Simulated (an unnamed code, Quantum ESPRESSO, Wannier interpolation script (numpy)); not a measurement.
## Berry curvature and Hall response of 1 ML Fe on Ir(001), 1 substrate layers

How large a transverse current does the Berry curvature of 1 ML Fe on Ir(001), 1 substrate layers drive, and how does it follow the filling?

Calculated with the unnamed code; PBE, plane waves, spinors with spin–orbit coupling; Wannier interpolation.

**1. Starting point**

The cell holds 2 atoms: 1 Ir and 1 Fe. Cell: a = 2.709 Å, b = 2.709 Å, c = 15.779 Å, α = 90.0°, β = 90.0°, γ = 90.0°. pseudomorphic film on a typed substrate lattice, hard-sphere layer spacings, unrelaxed, 14 A of vacuum. Vacuum lies along c.

 

**2. SCF on spinors**

Without spin–orbit coupling the anomalous Hall conductivity of a collinear magnet vanishes, so the run uses two-component states. It also sets the energy scale for the windows of the Wannier step. With the coupling on, the direction of the moments lowers the symmetry and decides which components may be finite. A path through the zone is solved too, as a test for the model.

Starting order: parallel moments, majority spin along (0.00, 0.00, 1.00).

input.yaml reads:

```yaml
crystal:
  lattice:
    - [2.709068, 0.0, 0.0]
    - [0.0, 2.709068, 0.0]
    - [0.0, 0.0, 15.7794]
  atoms:
    - { symbol: Ir, position: [0.0, 0.0, 0.443616] }
    - { symbol: Fe, position: [0.5, 0.5, 0.556384], spin: 2.8, spin_axis: [0.0, 0.0, 1.0] }
kpoints:
  mp_grid: { grid: [12, 12, 1] }
  band_path:
    path: [[0.0, 0.0, 0.0], [0.0, 0.5, 0.0], [0.5, 0.5, 0.0], [0.0, 0.0, 0.0]]
    npoints: 15
scf:
  occupations: { method: fermi_dirac, width: 0.05 }
  n_extra_bands: 21
  max_iter: 120
hamiltonian:
  xc: pbe
  pseudopotentials: { kind: nc_fr }
magnetization:
  noncollinear: true
  spin_orbit: true
basis:
  ecutwfc: 980.0
output:
  write_bands: true
  eigenvalues: true
checkpoint:
  write: ck
```

The run is started by

```bash
$ dft run input.yaml --threads 2 --pin off --max-ram 6144MiB --backend cpu --events-out ev --progress --plain --runs-dir out
```

Numbers of over 12 decimals in the logs are rounded to 6 here.

The log of the run:

```text
Warning: basis.ecutwfc = 980 eV is below the records' recommended 1224.512381 eV, and the density's cutoff is lower with it unless basis.ecutrho_ratio is high enough to keep the records' density cutoff: compare with a run at a higher cutoff
scf.n_extra_bands = 21 over 33 filled bands (N_el = 33.0): the run solves 54 bands
Engine: dft, aarch64-unknown-linux-gnu
Pseudopotentials: kind: nc_fr
Pseudopotential: Ir, nc_fr, valence charge 17, recommended cutoff 925.187132 eV (normal), Ir.nc_fr.paw (PseudoDojo's, or run here from an input of PseudoDojo's: the run reads no file of this project's for it)
Pseudopotential: Fe, nc_fr, valence charge 16, recommended cutoff 1224.512381 eV (normal), Fe.nc_fr.paw (PseudoDojo's, or run here from an input of PseudoDojo's: the run reads no file of this project's for it)
Functional definition: PBE
  parameter kappa = 0.804
  parameter beta = 0.066725
  exchange = pbe_x(kappa = kappa, mu = beta*pi^2/3)
  correlation = pbe_c(beta = beta)
Crystal: 2 atoms, lattice volume = 115.806 Å³
Basis set: ecut = 980 eV, 8041 PW (Γ)
Bands: 54, of which v1, the nominal top of the filled ones, is band 33 counted from 1 (32 counted from 0)
Symmetry: 4 space group operations + 4 with time reversal
Magnetic group: BNS 99.167 (UNI 827), of the structure as read, at distance tolerance 4.9e-5 Å
k-points: 28 of 144 (time reversal used)
Projection manifold: j_resolved (fully-relativistic pseudo-atomic orbitals)
Non-local potential: Ir, projectors of the file, l = 0: 2, l = 1: 4, l = 2: 4, l = 3: 4
Non-local potential: Fe, projectors of the file, l = 0: 2, l = 1: 4, l = 2: 4
Initial density: superposition of atomic densities (neutral atoms: chi_scale 0, normalization atom)
Starting moments: Σ|m| = 2.8 μB on 1 of 2 sites
Initial wavefunctions: pseudopotential atomic-orbital guess
Functional: x = pbe(κ = 0.804, μ = 0.219515), c = pbe(β = 0.066725)
SCF iter   1: F=—  HF=-6547.567842 eV  |F-HF|=—  |Δ(HF+E_count)|=         —  Δρ=5.94e-2  dr2=8.83e0  dr2_m=9.37e-1  ethr=3.10e-3  |M|=2.63e0 ∫|m|=2.69e0 μB  |m|>n=1.3e-1 m-floor=1.3e-1 τ_xc=0.0e0 mc-row=1.3e-1  β_m=0.30  ⟨swp⟩=13.5  Hψ=12127  notcnv=0  defer=156
preconditioner: auto → none  [metal: Δε(μ)=0.026 eV  Ē_g=9.795 eV  σ=0.050 eV  W_gap=0.13  n_scr=10 (ndim 8)  ℏωp=14.2 eV  f_vac=0.636  D(μ)=3.34/eV (n_scr^D=10)  sad-step TF]
SCF iter   2: F=—  HF=-6547.534007 eV  |F-HF|=—  |Δ(HF+E_count)|=   3.38e-2  Δρ=6.20e-2  dr2=1.19e1  dr2_m=1.02e0  ethr=3.10e-3  |M|=3.72e0 ∫|m|=3.76e0 μB  |m|>n=7.4e-2 m-floor=7.6e-2 τ_xc=4.5e-3 mc-row=7.6e-2 uncertified=107  β_m=1.00  ⟨swp⟩=3.6  Hψ=2982  notcnv=0  defer=273
SCF iter   3: F=—  HF=-6547.280524 eV  |F-HF|=—  |Δ(HF+E_count)|=   2.53e-1  Δρ=4.83e-2  dr2=1.24e1  dr2_m=5.47e-1  ethr=3.10e-3  |M|=2.72e0 ∫|m|=2.95e0 μB  |m|>n=8.7e-2 m-floor=8.7e-2 τ_xc=1.3e-2 mc-row=8.7e-2 uncertified=348  β_m=0.30  ⟨swp⟩=4.7  Hψ=3488  notcnv=0  defer=302
SCF iter   4: F=—  HF=-6546.985055 eV  |F-HF|=—  |Δ(HF+E_count)|=   2.95e-1  Δρ=2.48e-2  dr2=3.33e0  dr2_m=1.17e-1  ethr=3.10e-3  |M|=3.73e0 ∫|m|=3.83e0 μB  |m|>n=7.2e-2 m-floor=8.2e-2 τ_xc=1.4e-2 mc-row=8.2e-2 uncertified=536  β_m=1.00  ⟨swp⟩=2.8  Hψ=2212  notcnv=0  defer=283
SCF iter   5: F=—  HF=-6546.853820 eV  |F-HF|=—  |Δ(HF+E_count)|=   1.31e-1  Δρ=9.50e-3  dr2=6.48e-2  dr2_m=2.45e-2  ethr=3.10e-3  |M|=3.54e0 ∫|m|=3.67e0 μB  |m|>n=5.7e-2 m-floor=5.8e-2 τ_xc=1.9e-2 mc-row=5.8e-2 uncertified=35  β_m=0.30  ⟨swp⟩=2.1  Hψ=1640  notcnv=0  defer=285
SCF iter   6: F=—  HF=-6546.867639 eV  |F-HF|=—  |Δ(HF+E_count)|=   1.38e-2  Δρ=1.62e-2  dr2=4.11e-1  dr2_m=7.03e-2  ethr=1.96e-4  |M|=3.33e0 ∫|m|=3.49e0 μB  |m|>n=2.2e-2 m-floor=2.5e-2 τ_xc=2.1e-2 mc-row=2.5e-2 uncertified=5729  β_m=0.30  ⟨swp⟩=3.1  Hψ=2407  notcnv=0  defer=297
SCF iter   7: F=—  HF=-6546.864248 eV  |F-HF|=—  |Δ(HF+E_count)|=   3.39e-3  Δρ=4.14e-3  dr2=3.39e-2  dr2_m=4.80e-3  ethr=1.96e-4  |M|=3.47e0 ∫|m|=3.62e0 μB  |m|>n=2.8e-2 m-floor=5.5e-2 τ_xc=2.4e-2 mc-row=5.5e-2 uncertified=10137  β_m=1.00  ⟨swp⟩=2.3  Hψ=1624  notcnv=0  defer=297
SCF iter   8: F=—  HF=-6546.868774 eV  |F-HF|=—  |Δ(HF+E_count)|=   4.53e-3  Δρ=4.71e-3  dr2=1.33e-2  dr2_m=6.12e-3  ethr=1.03e-4  |M|=3.37e0 ∫|m|=3.54e0 μB  |m|>n=6.9e-6 m-floor=1.4e-5 τ_xc=2.6e-2 mc-row=1.4e-5 uncertified=275  β_m=0.30  ⟨swp⟩=2.1  Hψ=1634  notcnv=0  defer=295
SCF iter   9: F=—  HF=-6546.869303 eV  |F-HF|=—  |Δ(HF+E_count)|=   5.28e-4  Δρ=3.06e-3  dr2=1.38e-3  dr2_m=2.63e-3  ethr=4.04e-5  |M|=3.38e0 ∫|m|=3.55e0 μB  |m|>n=3.8e-3 m-floor=3.8e-3 τ_xc=2.8e-2 mc-row=3.8e-3 uncertified=20621  β_m=1.00  ⟨swp⟩=1.5  Hψ=1366  notcnv=0  defer=295
SCF iter  10: F=—  HF=-6546.871218 eV  |F-HF|=—  |Δ(HF+E_count)|=   1.92e-3  Δρ=2.67e-3  dr2=2.65e-2  dr2_m=1.88e-3  ethr=4.17e-6  |M|=3.32e0 ∫|m|=3.50e0 μB  |m|>n=0.0e0 m-floor=0.0e0 τ_xc=3.0e-2 mc-row=0.0e0 uncertified=30204  β_m=0.30  ⟨swp⟩=2.2  Hψ=2054  notcnv=0  defer=295
[...]
spin-set hold released at iteration 11 (site moments contracting): the magnetisation degrees of freedom join the quasi-Newton model from the next iteration; the mixer history was flushed
[...]
SCF iter  13: F=—  HF=-6546.870556 eV  |F-HF|=—  |Δ(HF+E_count)|=   3.59e-2  Δρ=7.82e-4  dr2=7.22e-4  dr2_m=1.94e-4  ethr=4.17e-6  |M|=3.34e0 ∫|m|=3.52e0 μB  |m|>n=3.6e-2 m-floor=3.6e-2 τ_xc=3.2e-2 mc-row=3.6e-2 uncertified=20198  β_m=0.24  ⟨swp⟩=3.4  Hψ=3185  notcnv=0  defer=296
SCF iter  14: F=—  HF=-6546.870636 eV  |F-HF|=—  |Δ(HF+E_count)|=   7.99e-5  Δρ=4.99e-4  dr2=2.94e-4  dr2_m=9.57e-5  ethr=2.19e-6  |M|=3.34e0 ∫|m|=3.52e0 μB  |m|>n=3.3e-3 m-floor=3.6e-3 τ_xc=3.5e-2 mc-row=3.6e-3 uncertified=19558  β_m=0.17  ⟨swp⟩=1.1  Hψ=1296  notcnv=0  defer=296
SCF iter  15: F=—  HF=-6546.870669 eV  |F-HF|=—  |Δ(HF+E_count)|=   3.32e-5  Δρ=3.31e-4  dr2=1.48e-4  dr2_m=3.70e-5  ethr=8.92e-7  |M|=3.33e0 ∫|m|=3.52e0 μB  |m|>n=0.0e0 m-floor=0.0e0 τ_xc=3.8e-2 mc-row=0.0e0 uncertified=1979  β_m=0.31  ⟨swp⟩=2.8  Hψ=1902  notcnv=0  defer=296
SCF iter  16: F=—  HF=-6546.870695 eV  |F-HF|=—  |Δ(HF+E_count)|=   2.54e-5  Δρ=1.66e-4  dr2=1.09e-5  dr2_m=8.53e-6  ethr=4.49e-7  |M|=3.33e0 ∫|m|=3.51e0 μB  |m|>n=5.9e-4 m-floor=6.4e-4 τ_xc=4.0e-2 mc-row=6.4e-4 uncertified=12833  β_m=0.36  ⟨swp⟩=1.9  Hψ=1359  notcnv=0  defer=296
SCF iter  17: F=—  HF=-6546.871219 eV  |F-HF|=—  |Δ(HF+E_count)|=   5.25e-4  Δρ=1.25e-4  dr2=4.75e-6  dr2_m=4.73e-6  ethr=3.29e-8  |M|=3.33e0 ∫|m|=3.51e0 μB  |m|>n=3.4e-5 m-floor=6.9e-5 τ_xc=4.1e-2 mc-row=6.9e-5 uncertified=11353  β_m=0.41  ⟨swp⟩=2.8  Hψ=2348  notcnv=0  defer=296
SCF iter  18: F=—  HF=-6546.871223 eV  |F-HF|=—  |Δ(HF+E_count)|=   4.03e-6  Δρ=8.19e-5  dr2=5.40e-6  dr2_m=2.02e-6  ethr=1.44e-8  |M|=3.32e0 ∫|m|=3.51e0 μB  |m|>n=0.0e0 m-floor=0.0e0 τ_xc=4.1e-2 mc-row=0.0e0 uncertified=5326  β_m=0.51  ⟨swp⟩=2.2  Hψ=2116  notcnv=0  defer=296
SCF iter  19: F=—  HF=-6546.871225 eV  |F-HF|=—  |Δ(HF+E_count)|=   1.26e-6  Δρ=3.89e-5  dr2=1.95e-6  dr2_m=5.05e-7  ethr=1.44e-8  |M|=3.32e0 ∫|m|=3.51e0 μB  |m|>n=0.0e0 m-floor=0.0e0 τ_xc=4.2e-2 mc-row=0.0e0 uncertified=982  β_m=0.55  ⟨swp⟩=2.4  Hψ=1737  notcnv=0  defer=296
SCF iter  20: F=—  HF=-6546.871225 eV  |F-HF|=—  |Δ(HF+E_count)|=   1.85e-7  Δρ=9.27e-6  dr2=1.83e-8  dr2_m=4.94e-8  ethr=3.03e-10  |M|=3.32e0 ∫|m|=3.51e0 μB  |m|>n=0.0e0 m-floor=0.0e0 τ_xc=4.1e-2 mc-row=0.0e0 uncertified=1493  β_m=0.74  ⟨swp⟩=15.8  Hψ=9920  notcnv=0
SCF iter  21: F=—  HF=-6546.871225 eV  |F-HF|=—  |Δ(HF+E_count)|=   4.28e-8  Δρ=7.45e-6  dr2=2.30e-7  dr2_m=2.07e-8  ethr=5.54e-11  |M|=3.32e0 ∫|m|=3.51e0 μB  |m|>n=0.0e0 m-floor=0.0e0 τ_xc=4.1e-2 mc-row=0.0e0 uncertified=1023  β_m=0.76  ⟨swp⟩=5.5  Hψ=4690  notcnv=0  recentre
SCF iter  22: F=-6546.871225 eV  HF=-6546.871225 eV  |F-HF|=3.06e-8  |Δ(HF+E_count)|=   2.97e-9  Δρ=2.93e-6  dr2=3.26e-8  dr2_m=3.11e-9  ethr=5.54e-11  |M|=3.32e0 ∫|m|=3.51e0 μB  |m|>n=0.0e0 m-floor=0.0e0 τ_xc=4.1e-2 mc-row=0.0e0 uncertified=912  ⟨swp⟩=3.3  Hψ=5480  notcnv=0
SCF 1 converged in 22 iterations: F = -6546.871225 eV  dr2 = 3.26e-8
NSCF: frozen V_eff on 46 k-points
SCF converged after 22 iterations
Magnetization: |M| = 3.3207 μB,  M = (+0.0000, -0.0000, +3.3207) μB
Absolute magnetization: 3.5086 μB (∫|m|)
  site 0: m = (+0.0000, -0.0000, +0.2049) μB, |m| = 0.2049 μB  (R = 1.08 Å)
  site 1: m = (-0.0000, +0.0000, +2.9999) μB, |m| = 2.9999 μB  (R = 1.08 Å)
Free energy (F): -6546.871225 eV
Harris-Foulkes:  -6546.871225 eV  (|F-HF|=3.06e-8)
Internal energy: -6546.840987 eV  (E = F + TS)
E sigma→0 (E₀):  -6546.856106 eV
Entropy (-TS):   -0.030238 eV (-15.119 meV/atom)
Fermi energy:    1.351810 eV
--- Per-component energies (eV) ---
  E_band       = -976.649420
  E_kinetic    = 2442.552678
  E_local      = -26533.391645  (includes V_loc(G=0)·N_el)
  E_nonlocal   = -35.721464
  E_hartree    = 12027.741954
  E_xc         = -1077.203059
  E_vxc        = -905.576168  (∫ρ·V_xc dr)
  E_ewald      = 6629.180549
  E_smearing   = -0.030238  (= −TS)
  E_closure    = -0.000000  (closes the sum)
  Σ components = -6546.871225   (vs F -6546.871225, Δ=0.00e0)
--- Band table (eV; the first three rows and the last of 28) ---
  k-point 0: bands = [... 29 lower, 0.2917, 0.4467, 0.6232, 1.2014, 1.4306, 1.6979, 2.2364, 2.2371, ... 17 higher]
  k-point 1: bands = [... 29 lower, 0.3111, 0.4873, 0.6997, 1.0858, 1.3581, 1.6930, 1.9878, 2.1046, ... 17 higher]
  k-point 2: bands = [... 29 lower, 0.3977, 0.5818, 0.7391, 1.0858, 1.3319, 1.5721, 1.7732, 1.8280, ... 17 higher]
  k-point 27: bands = [... 29 lower, 1.7497, 1.7914, 2.4088, 2.7027, 3.1828, 3.8263, 3.9951, 4.9775, ... 17 higher]
```

It took 6.9 min on 2 threads of Arm Neoverse N1, shared host; peak memory 1.4 GiB; 13 min of CPU time.

The column dr2 measures how far the density is from self-consistency, as an energy; F and HF (Harris–Foulkes) agree once it is small.

Read from the output:

```
Fermi energy  : 1.352 eV
magnetization : 3.321 μB
```

Spin moment about the atom, smooth weight 0.5 Å wide by atom:

| atom | x (μB) | y (μB) | z (μB) | size |
| --- | --- | --- | --- | --- |
| Ir1 | 0.00 | 0.00 | 0.20 | 0.20 |
| Fe2 | 0.00 | 0.00 | 2.85 | 2.85 |

The run ends ferromagnetic, in the typed pattern.

The cutoff lies under the one recommended for these potentials, to save time; total energies need not be converged at it.

**3. Overlaps and projections**

Hall sums need up to millions of k-points, far too many to solve directly. Wannier functions carry the Hamiltonian from a coarse mesh to any point. States in the frozen window are kept exactly on the mesh, and the wide outer window gives the s and p orbitals states to project on.

Trial orbitals: Ir 6s, Ir 6p, Ir 5d, Fe 4s, Fe 4p and Fe 3d (36 spinor functions). The windows are counted from the Fermi energy of the run before: outer to 38.0 eV above it, frozen to 3.0 eV.

input.yaml, the sections that differ from step 2:

```yaml
kpoints:
  mp_grid: { grid: [12, 12, 1] }
checkpoint:
  read: ck
  post_process_only: true
output:
  wannier:
    kmesh: [5, 5, 1]
    projections:
      - { species: Ir, l: s, shell: 6 }
      - { species: Ir, l: p, shell: 6 }
      - { species: Ir, l: d, shell: 5 }
      - { species: Fe, l: s, shell: 4 }
      - { species: Fe, l: p, shell: 4 }
      - { species: Fe, l: d, shell: 3 }
    seedname: w
    disentanglement:
      window: [-6.59, 39.35]
      frozen_window: [-6.59, 4.35]
      conv_tol: 1.0e-07
      mix: 0.5
    minimise: true
    conv_tol: 1.0e-05
    max_iter: 1500
    write_tb: true
    ahc: { kmesh: [20, 20, 1], sigma_tolerance_s_per_cm: 25.0 }
# crystal, scf, hamiltonian, magnetization, basis: as in step 2
```

The log of the run:

```text
[...]
Ir: the file doesn't list 6p, so it is added from the neutral free atom
Fe: the file doesn't list 4p, so it is added from the neutral free atom
[...]
Crystal: 2 atoms, lattice volume = 115.806 Å³
Basis set: ecut = 980 eV, 8041 PW (Γ)
Bands: 54, of which v1, the nominal top of the filled ones, is band 33 counted from 1 (32 counted from 0)
Symmetry: 4 space group operations + 4 with time reversal
[...]
k-points: 28 of 144 (time reversal used)
Projection manifold: j_resolved (fully-relativistic pseudo-atomic orbitals)
[...]
Stability of the state it starts from, as read at its close in the noncollinear treatment: not read negative (Ritz values of 1 − χ₀K, real part plus size of imaginary part, from 0.39 to 0.42, by its mixing steps under the symmetry group of the SCF that read it)
Starting moments: Σ|m| = 2.8 μB on 1 of 2 sites; this step starts from the density that it was given
[...]
NSCF: frozen V_eff on 28 k-points
SCF 1: post-processed at a frozen density
[...]
the Wannier pass solved 8 of the 25 points of its mesh, and has the states at the others by symmetry: states obtained by the crystal's operations at points that were solved too leave a residual of 2.30e-13 eV (read by the count's bands and the next), within 1.11e-5 eV
[...]
post-processed at a frozen density (a non-self-consistent diagonalisation pass)
Frozen density: held to its close (this run's Kohn–Sham map moves it by 1.000 times the closing residual that it is held to, a close tighter than 2.5e-8 e/Å³ being held as that figure; up to 4 times is held)
Magnetization: |M| = 3.3207 μB,  M = (+0.0000, +0.0000, +3.3207) μB
Absolute magnetization: 3.5086 μB (∫|m|)
  site 0: m = (+0.0000, +0.0000, +0.2049) μB, |m| = 0.2049 μB  (R = 1.08 Å)
  site 1: m = (-0.0000, -0.0000, +2.9999) μB, |m| = 2.9999 μB  (R = 1.08 Å)
Free energy (F): -6546.871225 eV
[...]
Internal energy: -6546.840987 eV  (E = F + TS)
E sigma→0 (E₀):  -6546.856106 eV
Entropy (-TS):   -0.030238 eV (-15.119 meV/atom)
Fermi energy:    1.351810 eV
[...]
--- Band table (eV; the first three rows and the last of 28) ---
  k-point 0: bands = [... 29 lower, 0.2917, 0.4467, 0.6232, 1.2014, 1.4306, 1.6979, 2.2364, 2.2371, ... 17 higher]
  k-point 1: bands = [... 29 lower, 0.3111, 0.4873, 0.6997, 1.0858, 1.3581, 1.6930, 1.9878, 2.1046, ... 17 higher]
  k-point 2: bands = [... 29 lower, 0.3977, 0.5818, 0.7391, 1.0858, 1.3319, 1.5721, 1.7732, 1.8280, ... 17 higher]
  k-point 27: bands = [... 29 lower, 1.7497, 1.7914, 2.4088, 2.7027, 3.1828, 3.8263, 3.9951, 4.9775, ... 17 higher]
Wannier search: line search 1 of at most 1500: gauge-dependent spread (as the search counts it) 26.2160294 Å², largest recent change 1.1e1 Å² and fall left 4.1e0 Å² against conv_tol 1.0e-5 Å², 0 stops escaped
WARN: <dir> 192 periodic images of 192 elements of H(R) lie 4.88e-4 to 1.95e-3 Å beyond their element's nearest image, near the 9.77e-4 Å window within which an element is shared among its images; whether they share it moves the interpolated H(k) by 1.7e-2 eV (Frobenius norm, root mean square over the Brillouin zone); at the model's own mesh points H(k) does not change
```

The job ended after 16 min (2 threads; peak memory 2.2 GiB; 32 min of CPU time).

Numbers from this step:

* gauge-invariant spread: 28.54 Å²
* total spread: 33.44 Å²
* line searches of the spread: 75
* subspace iterations: 1305
* mean miss of frozen states between mesh points: 0.01157 eV

w.ahc.toml

```text
mesh = [20, 20, 1]
sigma_tolerance_s_per_cm = 25.0
# the errors of sigma are of its sum over the zone: they say nothing of the Wannier model that is summed
dis_n_iter = 1305
dis_converged = true
minimise_n_iter = 75
minimise_converged = true
minimise_end = "settled"
b_vectors_match_mmn = true
fermi_source = "both-meshes"

[[fermi]]
fermi_ev = 1.3520
sigma_source = "wannier-interpolation"
sigma_s_per_cm = [0.2326, 0.2757, -291.7002]

[fermi.scan]
fermi_ev = 1.3520
bz_sum = "stratified"
sigma_s_per_cm = [0.2326, 0.2757, -291.7002]
sigma_error_s_per_cm = [1.1152, 0.9715, 10.5857]
stratified_sigma_s_per_cm = [0.2326, 0.2757, -291.7002]
stratified_standard_error_s_per_cm = [1.1152, 0.9715, 10.5857]
near_crossing_error_s_per_cm = 23.5170
filled_states_min_max = [13, 19]
cells_refined = 54

[fermi.scan.terms_ang2]
omega_bar = [0.0024, -0.0021, 0.0127]
d_a = [-0.0035, 0.0008, 0.0167]
d_d = [0.0000, 0.0000, 1.3581]
```

(Part 1 of 3 ends here.)

[Logs and program files are shortened in this print: banners, set-up blocks, solver, clock and traceback lines can be left out without a mark of their own.]

[Logs are printed without paths, hosts, clocks, repeated set-up lines and the standing remarks that a program may print on its own settings, such as how far it seeks lower states.]

[Hosts, paths, dates, database ids (printed as entryN), source tags and the programs' standing remarks are cut or masked in the printed files.]

[Where a cell is said to come from a database of computed structures, the database is the Materials Project.]

[Lattice constants of own cells that a recipe calls measured were typed without a cited source.]

[This study's Quantum ESPRESSO runs used version 7.5.]
